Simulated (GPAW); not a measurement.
## 1T-IrSe2 monolayer: work function by functional and basis

How far do functional and basis move the work function of 1T-IrSe2 monolayer?

Main program and level: GPAW 26.7.0; GPAW, PAW setups; layer in a repeated cell with vacuum, relaxation of atoms and in-plane cell, in the first sound run; inputs show where later runs differ.

### 1. Starting point

The cell holds 3 atoms: 2 Se and 1 Ir. Its edges and angles: a = 3.560 Å, b = 3.560 Å, c = 18.807 Å, α = 90.0°, β = 90.0°, γ = 120.0°. Vacuum lies along c.

### 2. Relaxing the atoms

The atoms are relaxed first, since the surface dipole, and with it the work function, follows the positions of the outer layers.

Contents of run.py:

```python
import json
import numpy as np
from ase import Atoms
from ase.filters import FrechetCellFilter
from ase.optimize import BFGS
from gpaw import GPAW, PW

slab = Atoms(
    ['Se', 'Ir', 'Se'],
    positions=[
        [1.78010, 1.02774, 8.00000],
        [0.00000, 0.00000, 9.40360],
        [-0.00000, 2.05549, 10.80720]],
    cell=[[3.56021, 0.0, 0.0], [-1.7801, 3.08323, 0.0], [0.0, 0.0, 18.8072]],
    pbc=[True, True, True])

slab.calc = GPAW(mode=PW(600), xc='PBE', kpts={'size': (9, 9, 1), 'gamma': True},
                 occupations={'name': 'fermi-dirac', 'width': 0.05}, nbands='160%',
                 convergence={'density': 1e-05}, maxiter=200,
                 symmetry={'tolerance': 1e-3}, txt='slab.txt')
result = {}
# The in-plane cell is free; stress needs a cell that repeats along all three vectors
path = []
opt = BFGS(FrechetCellFilter(slab, mask=[1, 1, 0, 0, 0, 1]), maxstep=0.2)
opt.attach(lambda: path.append((slab.get_potential_energy(), slab.positions.tolist(), slab.get_forces().tolist())))
result['relaxed'] = bool(opt.run(fmax=0.02, steps=45))
result['path'] = path
result['cell'] = slab.cell.tolist()
print('in-plane lattice', slab.cell.cellpar().round(4)[[0, 1, 5]])
energy = slab.get_potential_energy()
fermi = slab.calc.get_fermi_level()
v = slab.calc.get_electrostatic_potential().mean((0, 1)) - fermi
n = slab.calc.get_pseudo_density().mean((0, 1))
L = slab.cell[2, 2]
z = np.arange(len(v)) * L / len(v)
low, high = slab.positions[:, 2].min(), slab.positions[:, 2].max()
below, above = np.interp([low - 5.8, high + 5.8], z, v)
slopes = [np.interp(x, z, np.gradient(v, z)) for x in (low - 5.8, high + 5.8)]
eps = np.array([[slab.calc.get_eigenvalues(k, s) for k in range(len(slab.calc.get_ibz_k_points()))]
                for s in range(slab.calc.get_number_of_spins())]) - fermi
top, bottom = eps[eps < 0].max(), eps[eps > 0].min()
dipole = slab.get_dipole_moment()[2]
print(f'energy {energy:.4f} eV, Fermi level {fermi:.4f} eV, dipole {dipole:.5f} e A')
print(f'potential 5.8 A off the faces, from the Fermi level: lower {below:.4f} eV, upper {above:.4f} eV')
print(f'slope of the potential there: lower {slopes[0]:.5f}, upper {slopes[1]:.5f} eV/A')
print(f'nearest levels on the mesh: {top:.4f} and {bottom:.4f} eV')
print('magnetic moment', round(slab.get_magnetic_moment(), 3))
result.update(energy=energy, fermi=fermi, dipole=dipole, below=below, above=above, slopes=slopes, edges=[top, bottom],
              z=z.tolist(), v=v.tolist(), n=n.tolist(), positions=slab.positions.tolist(),
              forces=slab.get_forces(apply_constraint=False).tolist(), moments=slab.get_magnetic_moments().tolist())
json.dump(result, open('result.json', 'w'))
```

Started as:

```sh
$ OMP_NUM_THREADS=1 OPENBLAS_NUM_THREADS=1 python run.py
```

Log:

```text
Step          Energy          fmax
BFGS:    0      -16.834823        0.716121
BFGS:    1      -16.848254        0.581935
BFGS:    2      -16.883546        0.470869
BFGS:    3      -16.891443        0.484697
BFGS:    4      -16.916511        0.351911
BFGS:    5      -16.925960        0.168828
BFGS:    6      -16.928585        0.019349
in-plane lattice [  3.7118   3.7118 120.    ]
energy -16.9133 eV, Fermi level -1.8404 eV, dipole 0.00017 e A
potential 5.8 A off the faces, from the Fermi level: lower 5.3733 eV, upper 5.3733 eV
slope of the potential there: lower -0.00003, upper 0.00003 eV/A
nearest levels on the mesh: -0.0555 and 0.0238 eV
magnetic moment 0.0
```

Wall time 3.1 min (1 thread of Intel Xeon Platinum 8375C at 2.90GHz (Ice Lake), shared host); peak memory 0.33 GiB.

This step gave:

```yaml
dipole_along_the_normal: 1.71e-4 e·Å
levels_nearest_the_fermi_level_on_the_mesh: -0.05553, 0.02378 eV from the Fermi level
```

Table of electrostatic potential energy of an electron (without an applied field's), less the Fermi level, planar mean by z:

```csv
z (Å),"electrostatic potential energy of an electron (without an applied field's), less the Fermi level, planar mean (eV)"
0.0,5.37
0.5,5.37
1.0,5.37
1.5,5.37
2.0,5.37
2.5,5.37
3.0,5.37
3.5,5.37
4.0,5.37
4.5,5.37
5.0,5.37
5.5,5.35
6.0,5.28
6.5,4.99
7.0,3.71
7.5,-1.61
8.0,-14.5
8.5,-9.74
9.0,-10.5
9.5,-14.9
10.0,-8.13
10.5,-13.5
11.0,-9.49
11.5,1.31
12.0,4.43
12.5,5.16
13.0,5.32
13.5,5.36
14.0,5.37
14.5,5.37
15.0,5.37
15.5,5.37
16.0,5.37
16.5,5.37
17.0,5.37
17.5,5.37
18.0,5.37
18.5,5.37
```

Table of pseudo valence density, planar mean by z:

```csv
z (Å),"pseudo valence density, planar mean (e/Å³)"
0.00,0
0.52,0
1.04,0
1.57,0
2.09,0
2.44,0
2.96,0
3.48,3.9e-6
4.01,1.4e-5
4.53,6.1e-5
5.05,2.6e-4
5.57,0.00117
6.09,0.00542
6.62,0.0259
6.97,0.0714
7.49,0.250
8.01,0.211
8.53,0.486
9.06,0.860
9.58,1.17
10.10,0.535
10.62,0.240
11.14,0.308
11.67,0.115
12.02,0.0433
12.54,0.00912
13.06,0.00194
13.58,4.3e-4
14.11,9.8e-5
14.63,2.4e-5
15.15,5.1e-6
15.67,1.8e-6
16.20,0
16.54,0
17.07,0
17.59,0
18.11,0
18.63,0
```

The relaxation lowered the energy of the cell by 0.102 eV (energies extrapolated to zero smearing; the optimiser's log prints free energies). The largest force left on a free atom is 0.0073 eV/Å.

### 3. Plane waves, PBE

The work function is the vacuum plateau of the electrostatic potential less the Fermi level; a dipole layer lets the two faces have plateaus of their own.

This step: GPAW, PAW setups; slab in vacuum (GPAW 26.7.0).

The cell differs from the one that the last finished run ended in (c 18.807 → 18.599 Å).

Edit run.py of step 2 so:

```diff
@@ -3,4 +3,2 @@
 from ase import Atoms
-from ase.filters import FrechetCellFilter
-from ase.optimize import BFGS
 from gpaw import GPAW, PW
@@ -10,21 +8,14 @@
     positions=[
-        [1.78010, 1.02774, 8.00000],
-        [0.00000, 0.00000, 9.40360],
-        [-0.00000, 2.05549, 10.80720]],
-    cell=[[3.56021, 0.0, 0.0], [-1.7801, 3.08323, 0.0], [0.0, 0.0, 18.8072]],
-    pbc=[True, True, True])
+        [1.85591, 1.07151, 8.00000],
+        [0.00000, 0.00000, 9.29964],
+        [-0.00000, 2.14303, 10.59927]],
+    cell=[[3.71183, -0.0, 0.0], [-1.85591, 3.21454, 0.0], [0.0, 0.0, 18.5993]],
+    pbc=[True, True, False])
 
-slab.calc = GPAW(mode=PW(600), xc='PBE', kpts={'size': (9, 9, 1), 'gamma': True},
+slab.calc = GPAW(mode=PW(400), xc='PBE', kpts={'size': (9, 9, 1), 'gamma': True},
                  occupations={'name': 'fermi-dirac', 'width': 0.05}, nbands='160%',
                  convergence={'density': 1e-05}, maxiter=200,
+                 poissonsolver={'dipolelayer': 'xy'},
                  symmetry={'tolerance': 1e-3}, txt='slab.txt')
 result = {}
-# The in-plane cell is free; stress needs a cell that repeats along all three vectors
-path = []
-opt = BFGS(FrechetCellFilter(slab, mask=[1, 1, 0, 0, 0, 1]), maxstep=0.2)
-opt.attach(lambda: path.append((slab.get_potential_energy(), slab.positions.tolist(), slab.get_forces().tolist())))
-result['relaxed'] = bool(opt.run(fmax=0.02, steps=45))
-result['path'] = path
-result['cell'] = slab.cell.tolist()
-print('in-plane lattice', slab.cell.cellpar().round(4)[[0, 1, 5]])
 energy = slab.get_potential_energy()
```

Log:

```text
energy -16.8513 eV, Fermi level -1.8019 eV, dipole -0.00014 e A
potential 5.8 A off the faces, from the Fermi level: lower 5.3724 eV, upper 5.3769 eV
slope of the potential there: lower -0.00004, upper 0.00003 eV/A
nearest levels on the mesh: -0.0555 and 0.0238 eV
magnetic moment 0.0
```

The job ended after 18 s (1 thread; peak memory 0.2 GiB).

Numbers from this step:

```
dipole along the normal                    : -1.37e-4 e·Å
levels nearest the Fermi level on the mesh : -0.05553, 0.02382 eV from the Fermi level
upper work function                        : 5.377 eV
lower work function                        : 5.372 eV
```

Table of electrostatic potential energy of an electron (without an applied field's), less the Fermi level, planar mean by z:

```csv
z (Å),"electrostatic potential energy of an electron (without an applied field's), less the Fermi level, planar mean (eV)"
0,5.37
1,5.37
2,5.37
3,5.37
4,5.37
5,5.37
6,5.25
7,3.11
8,-15.5
9,-12.2
10,-7.87
11,-6.46
12,4.68
13,5.34
14,5.37
15,5.38
16,5.38
17,5.38
18,5.38
```

The pseudo valence density, planar mean oscillates, so the rows of the table below give means over windows of 1 Å about each position, cut where the curve ends. Its maxima inside the range that stand out by 2 % of the span (Å: e/Å³): 7.6: 0.313, 9.3: 1.32, 11.0: 0.313. Its minima: 8.1: 0.227, 10.5: 0.227.

The pseudo valence density, planar mean by z; means over each step:

```csv
z (Å),"pseudo valence density, planar mean (e/Å³)"
4,2.7e-5
5,4.5e-4
6,0.00855
7,0.127
8,0.318
9,0.920
10,0.592
11,0.244
12,0.0484
13,0.00260
14,1.4e-4
15,8.9e-6
```

The potential is flat to 3.6e-5 eV/Å where it is read, so the vacuum is wide enough.

### 4. Self-consistent run: xc = "RPBE"

The same geometry under RPBE, to see how far the functional moves the levels against the vacuum.

Edit run.py of step 3 so:

```diff
@@ -14,3 +14,3 @@
 
-slab.calc = GPAW(mode=PW(400), xc='PBE', kpts={'size': (9, 9, 1), 'gamma': True},
+slab.calc = GPAW(mode=PW(400), xc='RPBE', kpts={'size': (9, 9, 1), 'gamma': True},
                  occupations={'name': 'fermi-dirac', 'width': 0.05}, nbands='160%',
```

Log:

```text
energy -15.6795 eV, Fermi level -1.7182 eV, dipole -0.00014 e A
potential 5.8 A off the faces, from the Fermi level: lower 5.2900 eV, upper 5.2944 eV
slope of the potential there: lower -0.00004, upper 0.00004 eV/A
nearest levels on the mesh: -0.0568 and 0.0259 eV
magnetic moment 0.0
```

Run time: 19 s. Hardware: 1 thread; peak memory 0.2 GiB.

This step gave:

```yaml
levels_nearest_the_fermi_level_on_the_mesh: -0.05678, 0.02588 eV from the Fermi level
upper_work_function: 5.294 eV
lower_work_function: 5.290 eV
```

Electrostatic potential energy of an electron (without an applied field's), less the Fermi level, planar mean against z:

z (Å), electrostatic potential energy of an electron (without an applied field's), less the Fermi level, planar mean (eV) and a bar from the least value:
```
        0        5.3 ##############################
        1        5.3 ##############################
        2        5.3 ##############################
        3        5.3 ##############################
        4        5.3 ##############################
        5        5.3 ##############################
        6        5.2 ##############################
        7        3.0 ###########################
        8      -15.6 
        9      -12.3 #####
       10       -8.0 ###########
       11       -6.6 #############
       12        4.6 #############################
       13        5.3 ##############################
       14        5.3 ##############################
       15        5.3 ##############################
       16        5.3 ##############################
       17        5.3 ##############################
       18        5.3 ##############################
```

The pseudo valence density, planar mean by z:

```csv
z (Å),"pseudo valence density, planar mean (e/Å³)"
0.00,-1.5e-6
0.62,1.3e-6
1.24,0
1.86,0
2.48,1.6e-6
3.10,0
3.72,1.2e-5
4.34,5.1e-5
5.17,5.2e-4
5.79,0.00300
6.41,0.0187
7.03,0.112
7.65,0.313
8.27,0.396
8.89,0.758
9.51,1.11
10.13,0.500
10.75,0.234
11.37,0.186
11.99,0.0347
12.61,0.00547
13.23,9.3e-4
14.05,9.5e-5
14.67,1.5e-5
15.29,5.3e-6
15.91,0
16.53,0
17.15,0
17.77,0
18.39,1.6e-6
```

Force by atom:

```csv
atom,x (eV/Å),y (eV/Å),z (eV/Å),size
Se1,0.000,0.000,-0.212,0.212
Ir2,0.000,0.000,0.000,0.000
Se3,0.000,0.000,0.212,0.212
```

The upper face's work function is 5.294 eV, against 5.377 eV in the first plane-wave PBE run at this geometry.

### 5. Self-consistent run: xc = "LDA"

The same geometry under LDA, to see how far the functional moves the levels against the vacuum.

Edit run.py of step 4 so:

```diff
@@ -14,3 +14,3 @@
 
-slab.calc = GPAW(mode=PW(400), xc='RPBE', kpts={'size': (9, 9, 1), 'gamma': True},
+slab.calc = GPAW(mode=PW(400), xc='LDA', kpts={'size': (9, 9, 1), 'gamma': True},
                  occupations={'name': 'fermi-dirac', 'width': 0.05}, nbands='160%',
```

Log:

```text
energy -19.3600 eV, Fermi level -2.0476 eV, dipole -0.00013 e A
potential 5.8 A off the faces, from the Fermi level: lower 5.6017 eV, upper 5.6061 eV
slope of the potential there: lower -0.00003, upper 0.00003 eV/A
nearest levels on the mesh: -0.0544 and 0.0195 eV
magnetic moment 0.0
```

It took 16 s on 1 thread; peak memory 0.19 GiB.

This step gave:

| Property | Result |
| --- | --- |
| dipole along the normal | -1.35e-4 e·Å |
| levels nearest the Fermi level on the mesh | -0.05438, 0.01948 eV from the Fermi level |
| upper work function | 5.606 eV |
| lower work function | 5.602 eV |

The upper face's work function is 5.606 eV, against 5.377 eV in the first plane-wave PBE run at this geometry.

### 6. OptPBE vdW: xc = "optPBE-vdW"

The same geometry under optPBE-vdW, to see how far the functional moves the levels against the vacuum (the van der Waals functionals take revPBE setups).

Edit run.py of step 5 so:

```diff
@@ -14,3 +14,3 @@
 
-slab.calc = GPAW(mode=PW(400), xc='LDA', kpts={'size': (9, 9, 1), 'gamma': True},
+slab.calc = GPAW(mode=PW(400), xc='optPBE-vdW', kpts={'size': (9, 9, 1), 'gamma': True},
                  occupations={'name': 'fermi-dirac', 'width': 0.05}, nbands='160%',
```

Log:

```text
energy -56.6277 eV, Fermi level -1.9874 eV, dipole -0.00014 e A
potential 5.8 A off the faces, from the Fermi level: lower 5.6155 eV, upper 5.6199 eV
slope of the potential there: lower -0.00004, upper 0.00004 eV/A
nearest levels on the mesh: -0.0473 and 0.0261 eV
magnetic moment 0.0
```

Elapsed: 27 s, on 1 thread; peak memory 0.35 GiB.

Numbers from this step:

```yaml
dipole_along_the_normal: -1.37e-4 e·Å
levels_nearest_the_fermi_level_on_the_mesh: -0.04731, 0.02613 eV from the Fermi level
upper_work_function: 5.620 eV
lower_work_function: 5.615 eV
```

Electrostatic potential energy of an electron (without an applied field's), less the Fermi level, planar mean against z:

```csv
z (Å),"electrostatic potential energy of an electron (without an applied field's), less the Fermi level, planar mean (eV)"
0.0,5.62
0.5,5.62
1.0,5.62
1.5,5.62
2.0,5.62
2.5,5.62
3.0,5.62
3.5,5.62
4.0,5.61
4.5,5.61
5.0,5.61
5.5,5.58
6.0,5.47
6.5,5.04
7.0,3.23
7.5,-3.81
8.0,-15.5
8.5,-8.39
9.0,-12.2
9.5,-13.7
10.0,-7.86
10.5,-15.1
11.0,-6.40
11.5,2.46
12.0,4.86
12.5,5.43
13.0,5.57
13.5,5.61
14.0,5.62
14.5,5.62
15.0,5.62
15.5,5.62
16.0,5.62
16.5,5.62
17.0,5.62
17.5,5.62
18.0,5.62
```

The upper face's work function is 5.620 eV, against 5.377 eV in the first plane-wave PBE run at this geometry.

### 7. Self-consistent run: xc = "vdW-DF2"

The same geometry under vdW-DF2, to see how far the functional moves the levels against the vacuum (the van der Waals functionals take revPBE setups).

Edit run.py of step 6 so:

```diff
@@ -14,3 +14,3 @@
 
-slab.calc = GPAW(mode=PW(400), xc='optPBE-vdW', kpts={'size': (9, 9, 1), 'gamma': True},
+slab.calc = GPAW(mode=PW(400), xc='vdW-DF2', kpts={'size': (9, 9, 1), 'gamma': True},
                  occupations={'name': 'fermi-dirac', 'width': 0.05}, nbands='160%',
```

Log:

```text
energy -304.2661 eV, Fermi level -2.0630 eV, dipole -0.00014 e A
potential 5.8 A off the faces, from the Fermi level: lower 5.7656 eV, upper 5.7701 eV
slope of the potential there: lower -0.00015, upper 0.00015 eV/A
nearest levels on the mesh: -0.0392 and 0.0252 eV
magnetic moment 0.0
```

The job ended after 28 s (1 thread; peak memory 0.35 GiB).

Numbers from this step:

| Item | Value |
| --- | --- |
| levels nearest the Fermi level on the mesh | -0.03918, 0.02524 eV from the Fermi level |
| upper work function | 5.770 eV |
| lower work function | 5.766 eV |

The upper face's work function is 5.770 eV, against 5.377 eV in the first plane-wave PBE run at this geometry.

### 8. Self-consistent run: xc = "revPBE"

The same geometry under revPBE, to see how far the functional moves the levels against the vacuum.

Edit run.py of step 7 so:

```diff
@@ -14,3 +14,3 @@
 
-slab.calc = GPAW(mode=PW(400), xc='vdW-DF2', kpts={'size': (9, 9, 1), 'gamma': True},
+slab.calc = GPAW(mode=PW(400), xc='revPBE', kpts={'size': (9, 9, 1), 'gamma': True},
                  occupations={'name': 'fermi-dirac', 'width': 0.05}, nbands='160%',
```

Log:

```text
energy -15.8518 eV, Fermi level -1.7196 eV, dipole -0.00014 e A
potential 5.8 A off the faces, from the Fermi level: lower 5.2826 eV, upper 5.2870 eV
slope of the potential there: lower -0.00004, upper 0.00004 eV/A
nearest levels on the mesh: -0.0574 and 0.0257 eV
magnetic moment 0.0
```

Wall time 19 s (1 thread); peak memory 0.2 GiB.

Numbers from this step:

| Property | Result |
| --- | --- |
| levels nearest the Fermi level on the mesh | -0.05739, 0.02566 eV from the Fermi level |
| upper work function | 5.287 eV |
| lower work function | 5.283 eV |

The electrostatic potential energy of an electron (without an applied field's), less the Fermi level, planar mean by z:

z (Å), electrostatic potential energy of an electron (without an applied field's), less the Fermi level, planar mean (eV) and a bar from the least value:
```
      0.0        5.3 ##############################
      0.5        5.3 ##############################
      1.0        5.3 ##############################
      1.5        5.3 ##############################
      2.0        5.3 ##############################
      2.5        5.3 ##############################
      3.0        5.3 ##############################
      3.5        5.3 ##############################
      4.0        5.3 ##############################
      4.5        5.3 ##############################
      5.0        5.3 ##############################
      5.5        5.3 ##############################
      6.0        5.2 ##############################
      6.5        4.8 #############################
      7.0        3.0 ###########################
      7.5       -4.0 #################
      8.0      -15.6 
      8.5       -8.5 ##########
      9.0      -12.3 #####
      9.5      -13.8 ###
     10.0       -7.9 ###########
     10.5      -15.2 #
     11.0       -6.5 #############
     11.5        2.3 ##########################
     12.0        4.6 #############################
     12.5        5.1 ##############################
     13.0        5.2 ##############################
     13.5        5.3 ##############################
     14.0        5.3 ##############################
     14.5        5.3 ##############################
     15.0        5.3 ##############################
     15.5        5.3 ##############################
     16.0        5.3 ##############################
     16.5        5.3 ##############################
     17.0        5.3 ##############################
     17.5        5.3 ##############################
     18.0        5.3 ##############################
```

The upper face's work function is 5.287 eV, against 5.377 eV in the first plane-wave PBE run at this geometry.

(Continued in part 2 of 2.)

[Logs are printed without paths, hosts, clocks, repeated set-up lines and the standing remarks that a program may print on its own settings, such as how far it seeks lower states.]

[Hosts, paths, dates, database ids (printed as entryN), source tags and the programs' standing remarks are cut or masked in the printed files.]
